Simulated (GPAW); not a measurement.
# Near-edge structure at the B K edge of Sc3TlB (Pm-3m)

Aim: the near-edge shape at the B K edge of Sc3TlB (Pm-3m), and what the core hole does to it.

Calculated with GPAW 26.7.0; X-ray absorption from dipole matrix elements to empty bands, plane-wave PAW LDA, without spin-orbit coupling.

### Step 1. The structure

It takes space group Pm-3m (No. 221, cubic). Conventional cell: a = 4.520 Å, b = 4.520 Å, c = 4.520 Å, α = 90.00°, β = 90.00°, γ = 90.00°. Nearest to Tl lie 12 Sc at 3.20 Å. Nearest to Sc lie 2 B at 2.26 Å and 8 Sc at 3.20 Å and 4 Tl at 3.20 Å. B has 6 Sc at 2.26 Å nearest. Farther neighbours are not listed.

Structure file:

```
Tl Sc B
1.0
     4.52000    0.00000    0.00000
     0.00000    4.52000    0.00000
     0.00000    0.00000    4.52000
Tl Sc B
1 3 1
Direct
  0.00000 0.00000 0.00000
  0.50000 0.50000 0.00000
  0.50000 0.00000 0.50000
  0.00000 0.50000 0.50000
  0.50000 0.50000 0.50000
```

### Step 2. Ground state of the crystal

A plain self-consistent run shows whether there is a gap, which decides the set-up of the core-hole run.

File scf.py:

```python
import numpy as np
from ase import Atoms
from ase.parallel import parprint, paropen
from gpaw import GPAW, PW, FermiDirac, Mixer, MixerDif, setup_paths
from gpaw.test import gen
setup_paths.insert(0, '.')
gen('B', name='nch1s', xcname='LDA', corehole=(1, 0, 0), write_xml=True)
from gpaw.mpi import world
world.barrier()

atoms = Atoms('TlSc3B',
    cell=[[4.52, 0, 0],
     [0, 4.52, 0],
     [0, 0, 4.52]],
    scaled_positions=[[0, 0, 0],
     [0.5, 0.5, 0],
     [0.5, 0, 0.5],
     [0, 0.5, 0.5],
     [0.5, 0.5, 0.5]],
    pbc=True)
atoms.calc = calc = GPAW(legacy_gpaw=True, mode=PW(430, force_complex_dtype=True), xc='LDA', setups={4: 'nch1s'},
    kpts={'size': (6, 6, 6), 'gamma': True}, occupations=FermiDirac(0.05),
    charge=0, mixer=Mixer(0.1, 5, 50), maxiter=150,
    convergence={'density': 0.0001, 'eigenstates': 1e-6}, txt='scf.txt')
energy = atoms.get_potential_energy() + calc.get_reference_energy()
ef = calc.get_fermi_level()
out = dict(energy=energy, fermi=ef, forces=atoms.get_forces().tolist())
parprint(f'all-electron energy {energy:.4f} eV, Fermi level {ef:.4f} eV')
ev = np.array([[calc.get_eigenvalues(k, s) for k in range(len(calc.get_ibz_k_points()))] for s in range(calc.get_number_of_spins())])
out['homo'], out['lumo'], out['counts'] = ev[ev < ef].max(), ev[ev > ef].min(), sorted(set((ev < ef).sum((0, 2)).tolist()))
out['filled'] = (ev[:, 0] < ef).sum(1).tolist()
import json
with paropen('out.json', 'w') as f:
    json.dump(out, f)
```

The run is started by

```
OMP_NUM_THREADS=1 mpirun -n 4 gpaw python scf.py
```

Numbers of over 12 decimals in the logs are rounded to 6 here.

The log of the run:

```text
Input parameters:
  convergence: {density: 0.0001,
                eigenstates: 1e-06}
  kpts: {gamma: True,
         size: (6, 6, 6)}
  maxiter: 150
  mixer: {backend: pulay,
          beta: 0.1,
          method: separate,
          nmaxold: 5,
          weight: 50}
  mode: {ecut: 430.0,
         force_complex_dtype: True,
         name: pw}
  occupations: {fixmagmom: False,
                name: fermi-dirac,
                width: 0.05}
  setups: {4: nch1s}

Initialize ...

[... PAW data sets ...]

Reference energy: -612635.336442  # eV

Spin-paired calculation

[... convergence settings ...]
Symmetries present (total): 48
  [... symmetry matrices ...]

216 k-points: 6 x 6 x 6 Monkhorst-Pack grid + [1/12,1/12,1/12]
20 k-points in the irreducible part of the Brillouin zone
       k-points in crystal coordinates                weights
   0:     0.00000000    0.00000000    0.00000000          1/216
   1:     0.16666667    0.00000000    0.00000000          6/216
   2:     0.16666667    0.16666667    0.00000000         12/216
   3:     0.16666667    0.16666667    0.16666667          8/216
   4:     0.33333333    0.00000000    0.00000000          6/216
   5:     0.33333333    0.16666667    0.00000000         24/216
   6:     0.33333333    0.16666667    0.16666667         24/216
   7:     0.33333333    0.33333333    0.00000000         12/216
   8:     0.33333333    0.33333333    0.16666667         24/216
   9:     0.33333333    0.33333333    0.33333333          8/216
          ...
  19:     0.50000000    0.50000000    0.50000000          1/216

Wave functions: Plane wave expansion
  Cutoff energy: 430.000 eV
  Number of coefficients (min, max): 1844, 1890
  Pulay-stress correction: 0.000000 eV/Ang^3 (de/decut=0.000000)
  Using FFTW library
  Wavefunction extrapolation:
    Improved wavefunction reuse through dual PAW basis

Occupation numbers: Fermi-Dirac:
  width: 0.0500  # eV

Eigensolver
   Davidson(niter=2)

Densities:
  Coarse grid: 24*24*24 grid
  Fine grid: 48*48*48 grid
  Total Charge: 0.000000

Density mixing:
  Method: separate
  Backend: pulay
  Linear mixing parameter: 0.1
  old densities: 5
  Width of damping distribution: 1.1
  Damping of long wavelength oscillations: 50

[... Hamiltonian set-up ...]
Number of atoms: 5
Number of atomic orbitals: 52
Number of bands in calculation: 34
Number of valence electrons: 49
Bands to converge: occupied

... initialized

Initializing position-dependent things.

Density initialized from atomic densities
Creating initial wave functions:
  34 bands from LCAO basis set

Positions:
   0 Tl     0.000000    0.000000    0.000000    ( 0.0000,  0.0000,  0.0000)
   1 Sc     2.260000    2.260000    0.000000    ( 0.0000,  0.0000,  0.0000)
   2 Sc     2.260000    0.000000    2.260000    ( 0.0000,  0.0000,  0.0000)
   3 Sc     0.000000    2.260000    2.260000    ( 0.0000,  0.0000,  0.0000)
   4 B      2.260000    2.260000    2.260000    ( 0.0000,  0.0000,  0.0000)

Unit cell:
           periodic     x           y           z      points  spacing
  1. axis:    yes    4.520000    0.000000    0.000000    24     0.1883
  2. axis:    yes    0.000000    4.520000    0.000000    24     0.1883
  3. axis:    yes    0.000000    0.000000    4.520000    24     0.1883

  Lengths:   4.520000   4.520000   4.520000
  Angles:   90.000000  90.000000  90.000000

Effective grid spacing dv^(1/3) = 0.1883

iter:   1   -33.219131
iter:   2   -30.425777   -0.15  -1.11
iter:   3   -28.562957   +0.48  -1.19
iter:   4   -28.173971   -0.35  -1.54
iter:   5   -28.250135   -0.72  -1.61
iter:   6   -28.276842   -0.68  -1.60
iter:   7   -28.524982   -0.94  -1.68
iter:   8   -28.344381   -1.53  -1.79
[...]
iter:  12   -28.364504c  -1.81  -2.09
[...]
iter:  16   -28.511877   -1.98  -1.89
iter:  17   -28.256629   -1.39  -1.86
iter:  18   -28.257791   -1.36  -2.24
iter:  19   -28.265347c  -1.88  -2.54
iter:  20   -28.268371c  -2.25  -2.99
iter:  21   -28.268922c  -2.65  -3.04
iter:  22   -28.268888c  -2.88  -3.04
iter:  23   -28.269025c  -3.25  -3.19
iter:  24   -28.268722c  -3.90  -3.29
iter:  25   -28.268802c  -3.38  -3.42
iter:  26   -28.268522c  -4.58  -3.28
iter:  27   -28.268662c  -3.98  -3.66
iter:  28   -28.268515c  -4.75  -3.70
iter:  29   -28.268533c  -5.36  -4.13c
iter:  30   -28.268511c  -5.62  -4.42c
iter:  31   -28.268523c  -5.92  -4.28c
iter:  32   -28.268529c  -5.98  -4.83c
iter:  33   -28.268526c  -6.45c -4.86c

Converged after 33 iterations.

Dipole moment: (-0.000000, -0.000000, -0.000000) |e|*Ang

Energy contributions relative to reference atoms: (reference = -612635.336442)

Kinetic:        +14.979047
Potential:       -9.561846
External:        +0.000000
XC:             -34.438192
Entropy (-ST):   -0.038285
Local:           +0.771607
SIC:             +0.000000
--------------------------
Free energy:    -28.287669
Extrapolated:   -28.268526

Showing only first 2 kpts
 Kpt  Band  Eigenvalues  Occupancy
  0    22      7.14200    0.02492
  0    23      7.14200    0.02492
  0    24      7.31473    0.00080
  0    25      7.31473    0.00080

  1    22      7.17766    0.01229
  1    23      7.17766    0.01229
  1    24      7.33353    0.00055
  1    25      7.36229    0.00031

Fermi level: 6.92337

No gap
No difference between direct/indirect transitions

Forces in eV/Ang:
  0 Tl    0.00000    0.00000    0.00000
  1 Sc   -0.00000    0.00000    0.00000
  2 Sc   -0.00000    0.00000    0.00000
  3 Sc    0.00000    0.00000    0.00000
  4 B     0.00000    0.00000    0.00000
Scalar-relativistic atomic LDA calculation for B (Boron, Z=5)
Core hole in 1s state (1s occupation: 2.0)
300 radial gridpoints.
|------------------------------------------------|
|------------------------------------------------|
[... the atom generator's iteration count ...]

Energy contributions:
-------------------------
Kinetic:      +24.180604
XC:            -3.523894
Potential:    -45.007336
-------------------------
Total:        -24.350626

state      eigenvalue         ekin         rmax
-----------------------------------------------
1s^2.0 :    -6.565858    10.670813        0.212
2s^2.0 :    -0.344821     1.048488        1.518
2p^1.0 :    -0.136481     0.742001        1.561
-----------------------------------------------
(units: Bohr and Hartree)

Generating PAW setup
Kinetic energy of the core from tauc = 21.348427
Cutoffs:
rc(s)=1.200
rc(p)=1.200
rc(d)=1.200
rc(vbar)=1.080
rc(comp)=1.200
rc(nct)=1.200

Kinetic energy of the core states: 21.341627
Charge: 0.0
Core electrons: 2.0
Valence electrons: 3.0
Pseudo-core charge: 0.117059
Shape function alpha=6.944
Pseudo-electron charge 3.110279
state    eigenvalue         norm
--------------------------------
2s(2) :    -0.344821     1.005361
*s    :     0.655179
2p(1) :    -0.136481     0.982498
*p    :     0.863519
*d    :     0.000000
--------------------------------

Diagonalizing with gridspacing h=0.050

state   all-electron     PAW
-------------------------------
2s:      -0.344821    -0.345234
2p:      -0.136481    -0.136840
*d:                    0.041809
*f:                    0.072211
-------------------------------
all-electron energy -612663.6050 eV, Fermi level 6.9234 eV
```

Run time: 14 s. Hardware: 4 MPI ranks of AMD EPYC 9R14 (Zen 4), shared host; peak memory 0.2 GiB; 52 s of CPU time.

The mesh shows no gap, so the system is treated as a metal and the core electron is put at the Fermi level (neutral cell).

### Step 3. Spectrum without a core hole, B atom 5

This cheap baseline ignores the attraction of the hole: it shows the absorber's empty states as they are in the ground state. The data set with a hole of occupation 0 only carries the core orbital.

The absorber has 6 Sc at 2.26 Å (octahedral, site symmetry m-3m).

File xas.py:

```python
import numpy as np
from ase import Atoms
from ase.parallel import parprint, paropen
from gpaw import GPAW, PW, FermiDirac, Mixer, MixerDif, setup_paths
from gpaw.test import gen
setup_paths.insert(0, '.')
gen('B', name='nch1s', xcname='LDA', corehole=(1, 0, 0), write_xml=True)
from gpaw.mpi import world
world.barrier()

atoms = Atoms('TlSc3B',
    cell=[[4.52, 0, 0],
     [0, 4.52, 0],
     [0, 0, 4.52]],
    scaled_positions=[[0, 0, 0],
     [0.5, 0.5, 0],
     [0.5, 0, 0.5],
     [0, 0.5, 0.5],
     [0.5, 0.5, 0.5]],
    pbc=True)
atoms.calc = calc = GPAW(legacy_gpaw=True, mode=PW(430, force_complex_dtype=True), xc='LDA', setups={4: 'nch1s'},
    kpts={'size': (8, 8, 8), 'gamma': True}, occupations=FermiDirac(0.1),
    charge=0, mixer=Mixer(0.1, 5, 50), maxiter=150,
    convergence={'density': 0.0001, 'eigenstates': 1e-6}, txt='scf.txt')
energy = atoms.get_potential_energy() + calc.get_reference_energy()
ef = calc.get_fermi_level()
out = dict(energy=energy, fermi=ef, forces=atoms.get_forces().tolist())
parprint(f'all-electron energy {energy:.4f} eV, Fermi level {ef:.4f} eV')
ev = np.array([[calc.get_eigenvalues(k, s) for k in range(len(calc.get_ibz_k_points()))] for s in range(calc.get_number_of_spins())])
out['homo'], out['lumo'], out['counts'] = ev[ev < ef].max(), ev[ev > ef].min(), sorted(set((ev < ef).sum((0, 2)).tolist()))
out['filled'] = (ev[:, 0] < ef).sum(1).tolist()

from ase.units import Ha
from gpaw.xas import dipole_matrix_elements
nb = int(calc.get_number_of_electrons() / 2) + 73
top, nb = nb, nb + 8 + nb // 12
nscf = calc.fixed_density(kpts={'size': (7, 7, 7), 'gamma': True}, nbands=nb,
    convergence={'bands': top, 'eigenstates': 5e-3}, maxiter=60, txt='nscf.txt')
cell = atoms.cell.array
ops = [cell.T @ U.T @ np.linalg.inv(cell.T) for U in nscf.wfs.kd.symmetry.op_scc]
E = np.arange(-25, 34, 0.1)
fwhm = np.interp(E, [4, 25], [0.9, 3.5])
Y, X, zero, highest = 0, 0, 1e9, 1e9
for spin in range(nscf.get_number_of_spins()):
    wfs = nscf.wfs
    mine = wfs.bd.get_slice()  # this rank's bands
    A = dipole_matrix_elements(wfs.setups[4])
    eps = np.zeros((wfs.kd.nibzkpts, nb))
    d = np.zeros((3, A.shape[1], wfs.kd.nibzkpts, nb), complex)
    for kpt in wfs.kpt_u:
        if kpt.s == spin and 4 in kpt.P_ani:
            eps[kpt.k, mine] = kpt.eps_n * Ha
            d[:, :, kpt.k, mine] = (kpt.weight * wfs.nspins / 2) ** 0.5 * np.inner(A, kpt.P_ani[4])
    world.sum(eps)
    world.sum(d)
    T = np.einsum('amkn,bmkn->abkn', d, d.conj()).real
    T = sum(np.einsum('ai,ijkn,bj->abkn', R, T, R) for R in ops) / len(ops)
    empty = eps > ef
    zero, highest = min(zero, eps[empty].min()), min(highest, eps[:, top - 1].min())
    lines = [(eps, T, empty)] if spin == 0 else lines + [(eps, T, empty)]
for eps, T, empty in lines:
    f = np.einsum('aakn->akn', T).reshape(3, -1)
    x = eps.ravel() - zero
    w = np.interp(x, E, fwhm) / 2.35482
    g = np.exp(-0.5 * ((E[:, None] - x) / w) ** 2) / (w * (2 * np.pi) ** 0.5)
    Y = Y + (f * empty.ravel()) @ g.T
    X = X + (f * ~empty.ravel()) @ g.T
out.update(E=E.round(2).tolist(), xas=Y.tolist(), xes=X.tolist(), zero=zero, valid=highest - zero, nk=len(eps), nb=nb)
for i in range(0, len(E), 10):
    parprint(f'{E[i]:7.2f}', *(f'{v:10.3e}' for v in Y[:, i]))
import json
with paropen('out.json', 'w') as f:
    json.dump(out, f)
```

The run is started by

```
OMP_NUM_THREADS=1 mpirun -n 4 gpaw python xas.py
```

The log of the run:

```text
Input parameters:
  convergence: {density: 0.0001,
                eigenstates: 1e-06}
  kpts: {gamma: True,
         size: (8, 8, 8)}
  maxiter: 150
  mixer: {backend: pulay,
          beta: 0.1,
          method: separate,
          nmaxold: 5,
          weight: 50}
  mode: {ecut: 430.0,
         force_complex_dtype: True,
         name: pw}
  occupations: {fixmagmom: False,
                name: fermi-dirac,
[...]
*p    :     0.863519
*d    :     0.000000
--------------------------------

Diagonalizing with gridspacing h=0.050

state   all-electron     PAW
-------------------------------
2s:      -0.344821    -0.345234
2p:      -0.136481    -0.136840
*d:                    0.041809
*f:                    0.072211
-------------------------------
all-electron energy -612663.6132 eV, Fermi level 6.9668 eV
[...]
32.00  3.315e-04  3.315e-04  3.315e-04
  33.00  3.292e-04  3.292e-04  3.292e-04
[key lines of the parts left out:]
Converged after 36 iterations.
Dipole moment: (-0.000000, -0.000000, -0.000000) |e|*Ang
Free energy:    -28.346928
Fermi level: 6.96678
```

Elapsed: 31 s, on 4 MPI ranks; peak memory 0.28 GiB.

The B K spectrum, B atom 5, no core hole (energy from the lowest empty level; intensity scaled to a mean of 1 over the first 20 eV):

```
E (eV)  intensity
  -2.0       0.00
  -1.0       0.00
   0.0       0.35
   1.0       0.28
   2.0       0.77
   3.0       0.64
   4.0       0.37
   5.0       0.98
   6.0       1.94
   7.0       1.06
   8.0       1.08
   9.0       1.26
  10.0       1.26
  11.0       1.09
  12.0       1.11
  13.0       1.41
  14.0       1.74
  15.0       1.55
  16.0       0.98
  17.0       0.63
  18.0       0.60
  19.0       0.65
  20.0       0.67
  21.0       0.67
  22.0       0.74
  23.0       0.83
  24.0       0.88
  25.0       0.87
  26.0       0.84
  27.0       0.83
  28.0       0.83
  29.0       0.80
  30.0       0.72
  31.0       0.67
  32.0       0.66
```

Main maxima below 24 eV (height): 0.3 eV (0.42), 2.4 eV (1.09), 5.9 eV (1.96), 9.6 eV (1.29) and 14.2 eV (1.75). A K edge sees empty p states on the absorber.

The same matrix elements for filled bands give the B K emission of B atom 5 (ground-state approximation; energy from the lowest empty level, largest value 1):

```
E (eV)  emission
-24.00      0.00
-23.25      0.00
-22.50      0.00
-21.75      0.00
-21.00      0.00
-20.25      0.00
-19.50      0.00
-18.75      0.00
-18.00      0.00
-17.25      0.00
-16.50      0.00
-15.75      0.00
-15.00      0.00
-14.25      0.00
-13.50      0.00
-12.75      0.00
-12.00      0.00
-11.25      0.00
-10.50      0.00
 -9.75      0.00
 -9.00      0.00
 -8.25      0.00
 -7.50      0.00
 -6.75      0.01
 -6.00      0.01
 -5.25      0.01
 -4.50      0.00
 -3.75      0.01
 -3.00      0.20
 -2.25      0.44
 -1.50      0.44
 -0.75      0.93
  0.00      0.55
  0.75      0.03
  1.50      0.00
  2.25      0.00
  3.00      0.00
```

Emission maxima: -0.6 eV (1.00).

### Step 4. Reference energy of the supercell

The photon energy needs a difference of total energies, so the cell and mesh of the coming hole run are first run without a hole.

Edit scf.py of step 2 so:

```diff
@@ -10,14 +10,19 @@
 
-atoms = Atoms('TlSc3B',
-    cell=[[4.52, 0, 0],
-     [0, 4.52, 0],
-     [0, 0, 4.52]],
+atoms = Atoms('Tl2Sc6B2',
+    cell=[[4.52, 0, 4.52],
+     [0, 4.52, 4.52],
+     [0, -4.52, 4.52]],
     scaled_positions=[[0, 0, 0],
+     [0, 0.5, 0.5],
+     [0.5, 0, 0.5],
      [0.5, 0.5, 0],
-     [0.5, 0, 0.5],
-     [0, 0.5, 0.5],
-     [0.5, 0.5, 0.5]],
+     [0.5, 0, 0],
+     [0.5, 0.5, 0.5],
+     [0, 0.5, 0],
+     [0, 0, 0.5],
+     [0.5, 0.25, 0.75],
+     [0.5, 0.75, 0.25]],
     pbc=True)
-atoms.calc = calc = GPAW(legacy_gpaw=True, mode=PW(430, force_complex_dtype=True), xc='LDA', setups={4: 'nch1s'},
-    kpts={'size': (6, 6, 6), 'gamma': True}, occupations=FermiDirac(0.05),
+atoms.calc = calc = GPAW(legacy_gpaw=True, mode=PW(430, force_complex_dtype=True), xc='LDA', setups={8: 'nch1s'},
+    kpts={'size': (6, 6, 6), 'gamma': True}, occupations=FermiDirac(0.1),
     charge=0, mixer=Mixer(0.1, 5, 50), maxiter=150,
```

The run is started by

```
OMP_NUM_THREADS=1 mpirun -n 4 gpaw python scf.py
```

The log of the run:

```text
Input parameters:
  convergence: {density: 0.0001,
                eigenstates: 1e-06}
  kpts: {gamma: True,
         size: (6, 6, 6)}
  maxiter: 150
  mixer: {backend: pulay,
          beta: 0.1,
          method: separate,
          nmaxold: 5,
          weight: 50}
  mode: {ecut: 430.0,
         force_complex_dtype: True,
         name: pw}
  occupations: {fixmagmom: False,
                name: fermi-dirac,
[...]
2s(2) :    -0.344821     1.005361
*s    :     0.655179
2p(1) :    -0.136481     0.982498
*p    :     0.863519
*d    :     0.000000
--------------------------------

Diagonalizing with gridspacing h=0.050

state   all-electron     PAW
-------------------------------
2s:      -0.344821    -0.345234
2p:      -0.136481    -0.136840
*d:                    0.041809
*f:                    0.072211
-------------------------------
all-electron energy -1225327.2260 eV, Fermi level 6.9652 eV
[key lines of the parts left out:]
Converged after 30 iterations.
Dipole moment: (-0.000000, -0.000000, -0.000000) |e|*Ang
Free energy:    -56.693171
Fermi level: 6.96520
```

It took 27 s on 4 MPI ranks; peak memory 0.29 GiB.

Reference energy: -1225327.226 eV with the cores included.

(Part 1 of 3 ends here.)

[Banner, clock and machine lines of the logs are left out without a mark of their own.]

[Logs are printed without paths, hosts, clocks, repeated set-up lines and the standing remarks that a program may print on its own settings, such as how far it seeks lower states.]

[Hosts, paths, dates, database ids (printed as entryN), source tags and the programs' standing remarks are cut or masked in the printed files.]

[Lists of maxima count a maximum above −3 eV only where it reaches 4 % of the highest in the window and stands out from its surroundings by 2 % of it (1.5 % where it reaches 55 %); shoulders and weaker maxima are passed over, and of the rest the first, up to two pre-edge ones and the few strongest are named.]
